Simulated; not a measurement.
# Au-Ti-Ti-Au stack of (100) layers: electron–phonon coupling and resistivity

Wanted: the electron–phonon coupling λ, α²F(ω) and the phonon-limited resistivity of Au-Ti-Ti-Au stack of (100) layers, on meshes from cheap to dear.

Method: DFT PBEsol, scalar-relativistic, plane waves, PAW; PAW set soft_1.

## (1) Set-up

The cell holds 4 atoms: 2 Au and 2 Ti. Its edges and angles: a = 2.923 Å, b = 2.923 Å, c = 17.200 Å, α = 90.0°, β = 90.0°, γ = 90.0°. Vacuum lies along c.

## (2) Rough relaxation

The start is far from rest, so a relaxation with loose thresholds does the first part.

Contents of input.yaml:

```yaml
crystal:
  lattice:
    - [2.92265, 0.0, 0.0]
    - [0.0, 2.92265, 0.0]
    - [0.0, 0.0, 17.19989]
  atoms:
    - { symbol: Au, position: [0.0, 0.0, 0.31976958] }
    - { symbol: Ti, position: [0.5, 0.5, 0.43992319] }
    - { symbol: Ti, position: [0.0, 0.0, 0.56007681] }
    - { symbol: Au, position: [0.5, 0.5, 0.68023042] }
  periodic: [true, true, false]
kpoints:
  mp_grid: { grid: [6, 6, 1] }
hamiltonian:
  xc: pbesol
  pseudopotentials: { kind: paw, paw: { folder: soft_1 }, xc_functional: pbe }
scf:
  occupations: { method: gaussian, width: 0.1 }
output:
  forces: true
  stress: true
  eigenvalues: true
relax:
  adjacent_minimum: "off"
  f_tol: 0.05
  max_steps: 80
  cell: { stress_2d_tol: 0.02 }
```

Started as:

```console
$ dft run input.yaml --threads 4 --pin off --max-ram 12288MiB --backend cpu --events-out ev --progress --plain --runs-dir out
```

Numbers of over 12 decimals in the logs are rounded to 6 here.

The log of the run:

```text
Warning: crystal.periodic: the lattice vector that does not repeat stood 0.000° off the slab's normal, 17.200 Å along it as the deck builds it. The run solves the slab on a vector along the normal, 36.200 Å long, with every atom where it was (on the deck's vector they left 11.00 Å outside them, and the widest stretch free of ions among them is 2.07 Å). A fractional position that the run reports is one of the run's ce [...]
The last accepted step is kept in <dir> (removed where the run ends without a failure and the disk answers)
crystal.periodic: the lattice vector that does not repeat stood 0.000° off the slab's normal, 17.200 Å along it as the deck builds it. The run solves the slab on a vector along the normal, 36.200 Å long, with every atom where it was (on the deck's vector they left 11.00 Å outside them, and the widest stretch free of ions among them is 2.07 Å). A fractional position that the run reports is one of the run's cell, which [...]
Engine: dft, aarch64-unknown-linux-gnu
Pseudopotentials: kind: paw
Pseudopotential: Au, paw, valence charge 19, recommended cutoff 420 eV (normal), soft_1/Au.paw
Pseudopotential: Ti, paw, valence charge 12, recommended cutoff 420 eV (normal), soft_1/Ti.paw
Functional definition: PBEsol
  exchange = pbesol_x
  correlation = pbesol_c
Crystal: 4 atoms, lattice volume = 309.214 Å³
Basis set: ecut = 420 eV, 5949 PW (Γ), exchange–correlation on 40×40×486 points (8 copies of the dense FFT grid, shifted against one another)
Bands: 38, of which v1, the nominal top of the filled ones, is band 31 counted from 1 (30 counted from 0)
Symmetry: 16 space group operations
Space group: P4/nmm (ITA 129), of the structure as read, at distance tolerance 6.8e-5 Å
k-points: 10 of 36
Non-local potential: Au, projectors of the file, l = 0: 3, l = 1: 2, l = 2: 2, l = 3: 1
Non-local potential: Ti, projectors of the file, l = 0: 3, l = 1: 2, l = 2: 3, l = 3: 1
PAW form: soft (Blöchl's): semilocal exchange-correlation on the pseudo side does not see the compensation charge
PAW frozen core: Au, regenerated for the run's functional, and the local potential with it (the file was generated under x = pbe(κ = 0.804, μ = 0.219515), c = pbe(β = 0.066725))
PAW frozen core: Ti, regenerated for the run's functional, and the local potential with it (the file was generated under x = pbe(κ = 0.804, μ = 0.219515), c = pbe(β = 0.066725))
PAW one-centre angular grid: Au, 590 points (default); XC on 64 Gauss nodes
PAW one-centre angular grid: Ti, 590 points (default); XC on 64 Gauss nodes
Initial density: superposition of atomic densities (neutral atoms: chi_scale 0, normalization atom)
Initial wavefunctions: pseudopotential atomic-orbital guess
Functional: x = pbesol(κ = 0.804, μ = 0.123457), c = pbesol(β = 0.046)
SCF iter   1: F=—  HF=-30971.878880 eV  |F-HF|=—  |Δ(HF+E_count)|=         —  Δρ=7.33e-2  dr2=1.06e2  ethr=3.10e-3  ⟨swp⟩=14.3  Hψ=2606  notcnv=0
preconditioner: auto → LDOS  [metal: Δε(μ)=0.054 eV  Ē_g=3.667 eV  σ=0.100 eV  W_gap=0.29  n_scr=24 (ndim 8)  ℏωp=11.6 eV  f_vac=0.724  D(μ)=4.18/eV (n_scr^D=18)  β→1.0]
SCF iter   2: F=—  HF=-30969.627674 eV  |F-HF|=—  |Δ(HF+E_count)|=    2.25e0  Δρ=5.46e-2  dr2=2.55e1  ethr=3.10e-3  ⟨swp⟩=5.5  Hψ=1118  notcnv=0  defer=23
SCF iter   3: F=—  HF=-30965.763360 eV  |F-HF|=—  |Δ(HF+E_count)|=    3.86e0  Δρ=2.30e-2  dr2=1.88e0  ethr=3.10e-3  ⟨swp⟩=4.3  Hψ=1064  notcnv=0  defer=12
SCF iter   4: F=—  HF=-30965.444536 eV  |F-HF|=—  |Δ(HF+E_count)|=   3.19e-1  Δρ=6.49e-3  dr2=2.59e-1  ethr=3.03e-3  ⟨swp⟩=3.2  Hψ=825  notcnv=0  defer=13
SCF iter   5: F=—  HF=-30965.426757 eV  |F-HF|=—  |Δ(HF+E_count)|=   1.78e-2  Δρ=1.89e-3  dr2=1.25e-2  ethr=4.18e-4  ⟨swp⟩=3.2  Hψ=746  notcnv=0  defer=13
SCF iter   6: F=—  HF=-30965.426852 eV  |F-HF|=—  |Δ(HF+E_count)|=   9.47e-5  Δρ=5.18e-4  dr2=9.49e-4  ethr=2.02e-5  ⟨swp⟩=3.5  Hψ=826  notcnv=0  defer=13
SCF iter   7: F=—  HF=-30965.426856 eV  |F-HF|=—  |Δ(HF+E_count)|=   3.99e-6  Δρ=1.59e-4  dr2=2.13e-4  ethr=1.53e-6  ⟨swp⟩=3.7  Hψ=834  notcnv=0  defer=13
SCF iter   8: F=—  HF=-30965.426845 eV  |F-HF|=—  |Δ(HF+E_count)|=   1.07e-5  Δρ=5.84e-5  dr2=2.14e-5  ethr=3.43e-7  ⟨swp⟩=2.7  Hψ=637  notcnv=0  defer=13
SCF iter   9: F=—  HF=-30965.426903 eV  |F-HF|=—  |Δ(HF+E_count)|=   5.76e-5  Δρ=2.30e-5  dr2=2.47e-6  ethr=3.45e-8  ⟨swp⟩=3.5  Hψ=746  notcnv=0  defer=13
SCF iter  10: F=—  HF=-30965.426904 eV  |F-HF|=—  |Δ(HF+E_count)|=   1.52e-6  Δρ=6.50e-6  dr2=1.02e-7  ethr=3.99e-9  ⟨swp⟩=3.3  Hψ=744  notcnv=0  defer=13
iter 11 did not close the SCF: its close was put off until two iterations running show no level that it waits for move by more than its bar (scf_convergence_deferred on its scf_iter line)
SCF iter  11: F=-30965.426905 eV  HF=-30965.426905 eV  |F-HF|=1.12e-8  |Δ(HF+E_count)|=   2.68e-7  Δρ=2.58e-6  dr2=2.67e-8  ethr=1.61e-10  ⟨swp⟩=16.3  Hψ=2289  notcnv=0
iter 12 did not close the SCF: its close was put off until two iterations running show no level that it waits for move by more than its bar (scf_convergence_deferred on its scf_iter line)
SCF iter  12: F=-30965.426905 eV  HF=-30965.426905 eV  |F-HF|=7.84e-9  |Δ(HF+E_count)|=   1.55e-8  Δρ=7.16e-7  dr2=3.25e-9  ethr=4.30e-11  ⟨swp⟩=3.1  Hψ=1402  notcnv=0
SCF iter  13: F=-30965.426905 eV  HF=-30965.426905 eV  |F-HF|=2.46e-9  |Δ(HF+E_count)|=   7.61e-9  Δρ=2.52e-7  dr2=3.51e-10  ethr=5.24e-12  ⟨swp⟩=3.1  Hψ=1212  notcnv=0
SCF 1 converged in 13 iterations: F = -30965.426905 eV  dr2 = 3.51e-10
  greatest PAW one-centre occupation: 1.000 electrons in one spin orbital (limit 2), on the Au atom at site 3 (counted from 0), in its partial waves of l = 0
relax step   1: F+E_penalty+E_count = -30965.42690469 eV  Δ(F+E_penalty+E_count) = +0.000e0 eV  max|allowed force component| = 9.109e-1 eV/Å  Δτ_max = 0.0000 Å  P = -9.892 N/m  Ω = 309.214 Å³  fix = [c, alpha, beta]  reactions: c +0.000 N/m  (13 SCF iters, dr2 threshold 1.00e-7 eV, accepted)
Crystal: 4 atoms, lattice volume = 295.119 Å³
Basis set: ecut = 420 eV, 5789 PW (Γ), exchange–correlation on 40×40×486 points (8 copies of the dense FFT grid, shifted against one another)
Initial density: handed on by an earlier stage of this run
Initial wavefunctions: those handed on with the density
SCF iter   1: F=—  HF=-30966.024698 eV  |F-HF|=—  |Δ(HF+E_count)|=         —  Δρ=1.61e-2  dr2=3.35e0  ethr=3.10e-3  ⟨swp⟩=14.1  Hψ=2004  notcnv=0
preconditioner: auto → LDOS  [metal: Δε(μ)=0.091 eV  Ē_g=5.041 eV  σ=0.100 eV  W_gap=0.47  n_scr=24 (ndim 8)  ℏωp=11.8 eV  f_vac=0.733  D(μ)=3.20/eV (n_scr^D=16)  β→1.0]
[...]
Crystal: 4 atoms, lattice volume = 294.771 Å³
Basis set: ecut = 420 eV, 5773 PW (Γ), exchange–correlation on 40×40×486 points (8 copies of the dense FFT grid, shifted against one another)
iter 1 solved again at ethr=3.23e-5 eV; its pass at ethr=3.10e-3 eV (dr2=2.00e-2 eV) is discarded
SCF iter   1: F=—  HF=-30965.769887 eV  |F-HF|=—  |Δ(HF+E_count)|=         —  Δρ=1.50e-3  dr2=1.89e-2  ethr=3.23e-5  ⟨swp⟩=2.5  Hψ=1994  notcnv=0
preconditioner: auto → LDOS  [insulator: Δε(μ)=0.134 eV  Ē_g=5.435 eV  σ=0.100 eV  W_gap=0.62  n_scr=24 (ndim 8)  ℏωp=11.8 eV  f_vac=0.735  D(μ)=2.74/eV (n_scr^D=14)  ε∞_Penn≈5.8  β→1.0]
SCF iter   2: F=—  HF=-30965.769379 eV  |F-HF|=—  |Δ(HF+E_count)|=   5.08e-4  Δρ=1.31e-3  dr2=7.40e-3  ethr=3.05e-5  ⟨swp⟩=2.8  Hψ=635  notcnv=0
SCF iter   3: F=—  HF=-30965.767687 eV  |F-HF|=—  |Δ(HF+E_count)|=   1.69e-3  Δρ=1.77e-4  dr2=2.63e-4  ethr=1.19e-5  ⟨swp⟩=2.8  Hψ=641  notcnv=0
SCF iter   4: F=—  HF=-30965.767730 eV  |F-HF|=—  |Δ(HF+E_count)|=   4.23e-5  Δρ=6.08e-5  dr2=1.03e-5  ethr=4.24e-7  ⟨swp⟩=3.6  Hψ=791  notcnv=0
SCF iter   5: F=—  HF=-30965.767733 eV  |F-HF|=—  |Δ(HF+E_count)|=   3.76e-6  Δρ=2.70e-5  dr2=6.87e-6  ethr=1.65e-8  ⟨swp⟩=3.6  Hψ=889  notcnv=0
SCF iter   6: F=-30965.767734 eV  HF=-30965.767734 eV  |F-HF|=1.16e-7  |Δ(HF+E_count)|=   2.79e-7  Δρ=7.37e-6  dr2=1.31e-7  ethr=5.01e-10  ⟨swp⟩=10.5  Hψ=2473  notcnv=0
SCF 3 converged in 6 iterations: F = -30965.767734 eV  dr2 = 1.31e-7
relax step   3: F+E_penalty+E_count = -30965.76773371 eV  Δ(F+E_penalty+E_count) = -1.564e-3 eV  max|allowed force component| = 2.612e-2 eV/Å  Δτ_max = 0.0233 Å  P = +0.241 N/m  Ω = 294.771 Å³  energy of the carried Pulay correction = +6.651e-4 eV  fix = [c, alpha, beta]  reactions: c +0.000 N/m  (6 SCF iters, dr2 threshold 3.10e-7 eV, accepted)
[...]
relax step   4: F+E_penalty+E_count = -30965.76788292 eV  Δ(F+E_penalty+E_count) = -1.492e-4 eV  max|allowed force component| = 4.220e-3 eV/Å  Δτ_max = 0.0033 Å  P = +0.049 N/m  Ω = 295.039 Å³  energy of the carried Pulay correction = +6.525e-4 eV  fix = [c, alpha, beta]  reactions: c +0.000 N/m  (6 SCF iters, dr2 threshold 5.53e-8 eV, accepted)
[...]
relax step   5: F+E_penalty+E_count = -30965.76789228 eV  Δ(F+E_penalty+E_count) = -9.364e-6 eV  max|allowed force component| = 2.912e-3 eV/Å  Δτ_max = 0.0013 Å  P = +0.021 N/m  Ω = 295.222 Å³  energy of the carried Pulay correction = +6.439e-4 eV  fix = [c, alpha, beta]  reactions: c +0.000 N/m  (6 SCF iters, dr2 threshold 2.28e-9 eV, accepted)
[...]
relax step   6: F+E_penalty+E_count = -30965.76789348 eV  Δ(F+E_penalty+E_count) = -1.196e-6 eV  max|allowed force component| = 2.973e-4 eV/Å  Δτ_max = 0.0026 Å  P = +0.005 N/m  Ω = 295.482 Å³  energy of the carried Pulay correction = +6.316e-4 eV  fix = [c, alpha, beta]  reactions: c +0.000 N/m  (7 SCF iters, dr2 threshold 4.04e-10 eV, accepted)
Initial wavefunctions: pseudopotential atomic-orbital guess (no wavefunctions were taken with the density)
iter 1 solved again at ethr=2.97e-7 eV; its pass at ethr=3.10e-3 eV (dr2=1.84e-4 eV) is discarded
SCF iter   1: F=—  HF=-30965.767028 eV  |F-HF|=—  |Δ(HF+E_count)|=         —  Δρ=3.81e-5  dr2=6.55e-7  ethr=2.97e-7  ⟨swp⟩=6.4  Hψ=4172  notcnv=0
preconditioner: auto → LDOS  [insulator: Δε(μ)=0.161 eV  Ē_g=5.461 eV  σ=0.100 eV  W_gap=0.68  n_scr=24 (ndim 8)  ℏωp=11.8 eV  f_vac=0.735  D(μ)=2.50/eV (n_scr^D=14)  ε∞_Penn≈5.7  β→1.0]
SCF iter   2: F=—  HF=-30965.767066 eV  |F-HF|=—  |Δ(HF+E_count)|=   3.80e-5  Δρ=1.13e-5  dr2=3.60e-7  ethr=1.06e-9  ⟨swp⟩=4.2  Hψ=1097  notcnv=0
SCF iter   3: F=—  HF=-30965.767066 eV  |F-HF|=—  |Δ(HF+E_count)|=   8.76e-8  Δρ=5.40e-6  dr2=1.23e-7  ethr=5.80e-10  ⟨swp⟩=2.9  Hψ=804  notcnv=0
SCF iter   4: F=—  HF=-30965.767066 eV  |F-HF|=—  |Δ(HF+E_count)|=   2.06e-9  Δρ=1.08e-6  dr2=3.64e-9  ethr=1.98e-10  ⟨swp⟩=3.9  Hψ=861  notcnv=0
SCF iter   5: F=—  HF=-30965.767066 eV  |F-HF|=—  |Δ(HF+E_count)|=   1.01e-8  Δρ=2.91e-7  dr2=4.32e-10  ethr=5.87e-12  ⟨swp⟩=4.1  Hψ=872  notcnv=0
SCF iter   6: F=—  HF=-30965.767066 eV  |F-HF|=—  |Δ(HF+E_count)|=   2.19e-9  Δρ=9.34e-8  dr2=7.48e-11  ethr=1.00e-12  ⟨swp⟩=1.9  Hψ=504  notcnv=0
SCF iter   7: F=—  HF=-30965.767066 eV  |F-HF|=—  |Δ(HF+E_count)|=  8.40e-10  Δρ=2.40e-8  dr2=3.83e-12  ethr=1.00e-12  ⟨swp⟩=1.5  Hψ=425  notcnv=0
SCF iter   8: F=-30965.767066 eV  HF=-30965.767066 eV  |F-HF|=2.18e-11  |Δ(HF+E_count)|=  4.73e-11  Δρ=1.73e-8  dr2=9.32e-13  ethr=1.00e-12  ⟨swp⟩=13.6  Hψ=2503  notcnv=0
SCF 7 converged in 8 iterations: F = -30965.767066 eV  dr2 = 9.32e-13
relax step   7: F+E_penalty+E_count = -30965.76706563 eV  Δ(F+E_penalty+E_count) = +8.278e-4 eV  max|allowed force component| = 1.833e-4 eV/Å  Δτ_max = 0.0000 Å  P = +0.017 N/m  Ω = 295.482 Å³  fix = [c, alpha, beta]  reactions: c +0.000 N/m  stress off target by 1.74e-2 N/m on what of the cell is left free  SCF on the basis re-selected at this cell (its energy is not comparable with the rows above)  (8 SCF iters)
basis re-selected at this cell: Δ(F+E_penalty+E_count) = +8.278e-4 eV, ΔP = +0.012 N/m vs the last step (what re-selecting the basis moved, of the pressure what is left beyond the Pulay correction that the steps carried, after the strain that the cell walked since its last selection, with what the two solves' SCF thresholds leave and, on support functions, any second-order correction that the steps lacked; it is no m [...]
SCF converged after 8 iterations
Free energy (F): -30965.767066 eV
Harris-Foulkes:  -30965.767066 eV  (|F-HF|=2.18e-11)
Internal energy: -30965.754552 eV  (E = F + TS)
E sigma→0 (E₀):  -30965.760809 eV
Entropy (-TS):   -0.012513 eV (-3.128 meV/atom)
Fermi energy:    -4.294415 eV
--- Per-component energies (eV) ---
  E_band       = -2118.553292
  E_kinetic    = 1719.321905
  E_local      = -274865.223104  (includes V_loc(G=0)·N_el)
  E_nonlocal   = 324.079096
  E_hartree    = 136329.501632
  E_xc         = -659.081115
  E_vxc        = -812.472556  (∫ρ·V_xc dr)
  E_paw        = -21214.472737  (= ΣΔE_a)
  E_vpaw       = -1143.264901  (= ΣTr[D̂ρ^β])
  E_aug_tail   = 0.003010  (compensation charges beyond the density's cutoff)
  E_ewald      = 127399.218937
  E_core_change = 0.897823  (= ΣΔE_core)
  E_smearing   = -0.012513  (= −TS)
  E_closure    = -0.000000  (closes the sum)
  Σ components = -30965.767066   (vs F -30965.767066, Δ=0.00e0)
--- Forces (eV/Å), atoms counted from 1 ---
  atom   1  Au     0.00000000     0.00000000    -0.00003804
  atom   2  Ti     0.00000000     0.00000000     0.00018332
  atom   3  Ti     0.00000000     0.00000000    -0.00018332
  atom   4  Au     0.00000000     0.00000000     0.00003804
  max |Σ_I F_I| component: 0.00e0 eV/Å
--- 2D stress c σ (N/m, compression-positive) ---
        0.017394       0.000000       0.000000
        0.000000       0.017394       0.000000
        0.000000       0.000000       0.000000
  P = ½ c Tr σ = 0.0174 N/m
--- Band table (eV; the first three rows and the last of 10) ---
  k-point 0: bands = [... 27 lower, -7.2283, -6.9898, -6.1374, -5.8582, -4.4129, -3.3694, -3.0182, -3.0182, ... 3 higher]
  k-point 1: bands = [... 27 lower, -7.5660, -6.5561, -5.7552, -5.5388, -4.1778, -3.8297, -3.2966, -2.9822, ... 3 higher]
  k-point 2: bands = [... 27 lower, -7.9259, -6.0882, -5.3954, -4.7950, -3.9173, -3.7760, -3.7317, -3.0985, ... 3 higher]
  k-point 9: bands = [... 27 lower, -5.7492, -5.3796, -5.3796, -3.3807, -3.3807, -1.7351, -1.7351, -1.5938, ... 3 higher]
--- Relaxed structure (6 steps of the walk, 6 accepted, 1 SCFs on fresh bases) ---
  F+E_penalty+E_count = -30965.76706563 eV   max|allowed force component| = 1.833e-4 eV/Å   (the final SCF, on the basis selected at the relaxed cell)
  cell:  # Å, volume = 295.4824 Å³
    - [2.857017, 0, 0.0]
    - [0, 2.857017, 0.0]
    - [0.0, 0.0, 36.199774]
  atoms:
    - { symbol: Au, position: [0, 0, 0.157978] }
    - { symbol: Ti, position: [0.5, 0.5, 0.210443] }
    - { symbol: Ti, position: [0, 0, 0.264695] }
    - { symbol: Au, position: [0.5, 0.5, 0.317160] }
```

The job ended after 15 s (4 threads of Arm Neoverse V2, shared host; peak memory 0.67 GiB; 58 s of CPU time).

Step by step:

| step | energy less that of the first step (eV) | largest force component (eV/Å) | volume (Å³) |
| --- | --- | --- | --- |
| 1 | 0.0000 | 0.9109 | 309.21 |
| 2 | -0.3393 | 0.0623 | 295.12 |
| 3 | -0.3408 | 0.0261 | 294.77 |
| 4 | -0.3410 | 0.0042 | 295.04 |
| 5 | -0.3410 | 0.0029 | 295.22 |
| 6 | -0.3410 | 0.0003 | 295.48 |
| 7* | -0.3402 | 0.0002 | 295.48 |

Relaxation steps marked * repeat the geometry before them on a plane-wave basis chosen anew for their cell, so energy and pressure can jump there.

Forces are held to the 16 operations that the run works with; a distortion that breaks them can't arise in this run.

| cell as run | before | after | change |
| --- | --- | --- | --- |
| a (Å) | 2.923 | 2.857 | -2.2 % |
| b (Å) | 2.923 | 2.857 | -2.2 % |

The atoms that moved most (Å, along periodic axes as changes of fractional coordinates times the final cell, across vacuum about the mean position):

| atom | dx | dy | dz | length |
| --- | --- | --- | --- | --- |
| Au4 | 0.000 | 0.000 | -0.219 | 0.219 |
| Au1 | 0.000 | 0.000 | 0.219 | 0.219 |
| Ti2 | 0.000 | 0.000 | 0.051 | 0.051 |
| Ti3 | 0.000 | 0.000 | -0.051 | 0.051 |

Final coordinates:

```xyz
4
Lattice="2.8570 0.0000 0.0000 0.0000 2.8570 0.0000 0.0000 0.0000 36.1998" Properties=species:S:1:pos:R:3
Au    0.0000    0.0000    5.7188
Ti    1.4285    1.4285    7.6180
Ti    0.0000    0.0000    9.5819
Au    1.4285    1.4285   11.4811
```

Numbers from this step:

```yaml
metallic_on_mesh: yes
gap_on_the_k_mesh: 0 eV
```

The relaxation ends with a largest force component of 1.8e-4 eV/Å.

## (3) Relaxation

The structure is brought to rest under this functional.

input.yaml, the sections that differ from step 2:

```yaml
crystal:
  lattice:
    - [2.8570171441, 0.0, 0.0]
    - [0.0, 2.8570171441, 0.0]
    - [0.0, 0.0, 36.1997735946]
  atoms:
    - { symbol: Au, position: [0.0, 0.0, 0.1579776476] }
    - { symbol: Ti, position: [0.5, 0.5, 0.2104433722] }
    - { symbol: Ti, position: [0.0, 0.0, 0.2646946823] }
    - { symbol: Au, position: [0.5, 0.5, 0.3171604069] }
  periodic: [true, true, false]
kpoints:
  mp_grid: { grid: [10, 10, 1] }
relax:
  adjacent_minimum: "off"
  f_tol: 0.005
  max_steps: 80
  cell: { stress_2d_tol: 0.02 }
# hamiltonian, scf, output: as in step 2
```

The log of the run:

```text
[the first part of the log is left out]
  E_aug_tail   = 0.003013  (compensation charges beyond the density's cutoff)
  E_ewald      = 126623.681588
  E_core_change = 0.897823  (= ΣΔE_core)
  E_smearing   = -0.009959  (= −TS)
  E_closure    = 0.000000  (closes the sum)
  Σ components = -30965.838047   (vs F -30965.838047, Δ=0.00e0)
--- Forces (eV/Å), atoms counted from 1 ---
  atom   1  Au     0.00000000     0.00000000     0.00203436
  atom   2  Ti     0.00000000     0.00000000     0.00345620
[...]
0.000000      -0.006345       0.000000
        0.000000       0.000000       0.000000
  P = ½ c Tr σ = -0.0063 N/m
--- Band table (eV; the first three rows and the last of 21) ---
[...]
--- Relaxed structure (5 steps of the walk, 5 accepted, 1 SCFs on fresh bases) ---
[...]
cell:  # Å, volume = 298.6384 Å³
    - [2.872235, 0, 0.0]
    - [0, 2.872235, 0.0]
    - [0.0, 0.0, 36.1997735946]
  atoms:
    - { symbol: Au, position: [0, 0, 0.158904] }
    - { symbol: Ti, position: [0.5, 0.5, 0.210736] }
    - { symbol: Ti, position: [0, 0, 0.264402] }
    - { symbol: Au, position: [0.5, 0.5, 0.316234] }
```

Wall time 24 s (4 threads); peak memory 0.74 GiB; 94 s of CPU time.

The steps of the relaxation:

| step | energy less that of the first step (eV) | largest force component (eV/Å) | volume (Å³) |
| --- | --- | --- | --- |
| 1 | 0.0000 | 0.0679 | 295.48 |
| 2 | -0.0001 | 0.1492 | 296.93 |
| 3 | -0.0015 | 0.0100 | 297.25 |
| 4 | -0.0017 | 0.0093 | 298.18 |
| 5 | -0.0017 | 0.0035 | 298.64 |
| 6 | -0.0019 | 0.0035 | 298.64 |

The log counts 1 steps on a newly chosen plane-wave basis, not all of them marked here; energy and pressure can jump at such steps.

| cell as run | before | after | change |
| --- | --- | --- | --- |
| a (Å) | 2.857 | 2.872 | +0.5 % |
| b (Å) | 2.857 | 2.872 | +0.5 % |

The atoms that moved most (Å, along periodic axes as changes of fractional coordinates times the final cell, across vacuum about the mean position):

| atom | dx | dy | dz | length |
| --- | --- | --- | --- | --- |
| Au1 | 0.000 | 0.000 | 0.034 | 0.034 |
| Au4 | 0.000 | 0.000 | -0.034 | 0.034 |
| Ti3 | 0.000 | 0.000 | -0.011 | 0.011 |
| Ti2 | 0.000 | 0.000 | 0.011 | 0.011 |

The relaxed structure:

```xyz
4
Lattice="2.8722 0.0000 0.0000 0.0000 2.8722 0.0000 0.0000 0.0000 36.1998" Properties=species:S:1:pos:R:3
Au    0.0000    0.0000    5.7523
Ti    1.4361    1.4361    7.6286
Ti    0.0000    0.0000    9.5713
Au    1.4361    1.4361   11.4476
```

The relaxation ends with a largest force component of 0.0035 eV/Å.

[end of part 1 of 3]

[Logs are printed without paths, hosts, clocks, repeated set-up lines and the standing remarks that a program may print on its own settings, such as how far it seeks lower states.]

[Hosts, paths, dates, database ids (printed as entryN), source tags and the programs' standing remarks are cut or masked in the printed files.]
